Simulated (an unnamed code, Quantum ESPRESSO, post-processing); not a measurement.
Computed results, one entry a study.

```json
{"subject": "Ballistic transmission: 5 layers of MgO(001) between Pt(100) leads", "lattice_ang": [[2.8072, 0.0, 0.0], [0.0, 2.8072, 0.0], [0.0, 0.0, 44.96]], "atoms": [["Pt", 0.0, 0.0, 0.0], ["Pt", 0.5, 0.5, 0.0442], ["Pt", 0.0, 0.0, 0.0883], ["Pt", 0.5, 0.5, 0.1325], ["Pt", 0.0, 0.0, 0.1766], ["Pt", 0.5, 0.5, 0.2208], ["Pt", 0.0, 0.0, 0.2649], ["Pt", 0.5, 0.5, 0.3091], ["O", 0.5, 0.5, 0.358], ["Mg", 0.0, 0.0, 0.358], ["O", 0.0, 0.0, 0.4069], ["Mg", 0.5, 0.5, 0.4069], ["O", 0.5, 0.5, 0.4558], ["Mg", 0.0, 0.0, 0.4558], ["O", 0.0, 0.0, 0.5048], ["Mg", 0.5, 0.5, 0.5048], ["O", 0.5, 0.5, 0.5537], ["Mg", 0.0, 0.0, 0.5537], ["Pt", 0.5, 0.5, 0.6026], ["Pt", 0.0, 0.0, 0.6468], ["Pt", 0.5, 0.5, 0.6909], ["Pt", 0.0, 0.0, 0.7351], ["Pt", 0.5, 0.5, 0.7792], ["Pt", 0.0, 0.0, 0.8234], ["Pt", 0.5, 0.5, 0.8675], ["Pt", 0.0, 0.0, 0.9117], ["Pt", 0.5, 0.5, 0.9558]], "method": "plane-wave DFT, PBE, GBRV ultrasoft pseudopotentials (and 3 further levels or steps)", "program": "Quantum ESPRESSO 7.5, the unnamed code and post-processing", "settings_of_one_run": "cutoff 40 Ry, smearing, Marzari-Vanderbilt smearing, smearing width 0.01 Ry, SCF threshold 1.00e-7 Ry, gbrv-pbe-1.5 potentials, 8×8×1 k-mesh, mpi ranks 4, pools 4, omp threads 1, 5 layers", "notes": "The program’s warnings: large negative density. Points with over 2.5 times the mean carry 97 % of T, so the mean leans on few points, and the mesh was not tested. The geometry is as built, not relaxed, and the leads are short. A semilocal barrier gap is too small, so real barriers mostly pass less. Spin-orbit coupling is left out; depending on the atoms that carry the levels of interest, it can split and shift them by tenths of an eV to an eV or more.", "results": {"conductance_from_t_at_the_fermi_level_a_cell": "2.1e-4 G₀", "conductance_per_area": "0.207 S/μm²", "lead_channels_per_spin": "1.98", "the_same_conductance_by_dft": "2.3e-4 G₀"}}
```

Wall times in the study that this comes from, which may hold more runs than are used here (PBE, Mg5Pt17O5, 27 atoms), on shared hosts:

| program | run | k-mesh | cutoff | hardware | wall time |
| --- | --- | --- | --- | --- | --- |
| unnamed code | SCF and transmission | 8×8×1 | 420 eV | 4 threads of Arm Neoverse V2 | 40 s |

Each time is that of one step. Some steps read the files of earlier runs, which need not all be listed here.

[Logs are printed without paths, hosts, clocks, repeated set-up lines and the standing remarks that a program may print on its own settings, such as how far it seeks lower states.]

[Hosts, paths, dates, database ids (printed as entryN), source tags and the programs' standing remarks are cut or masked in the printed files.]

[Maps of the electrostatic potential energy from the unnamed code leave out the sawtooth potential of an applied field or a dipole correction, so their vacuum need not be flat; planar profiles and work functions include it.]
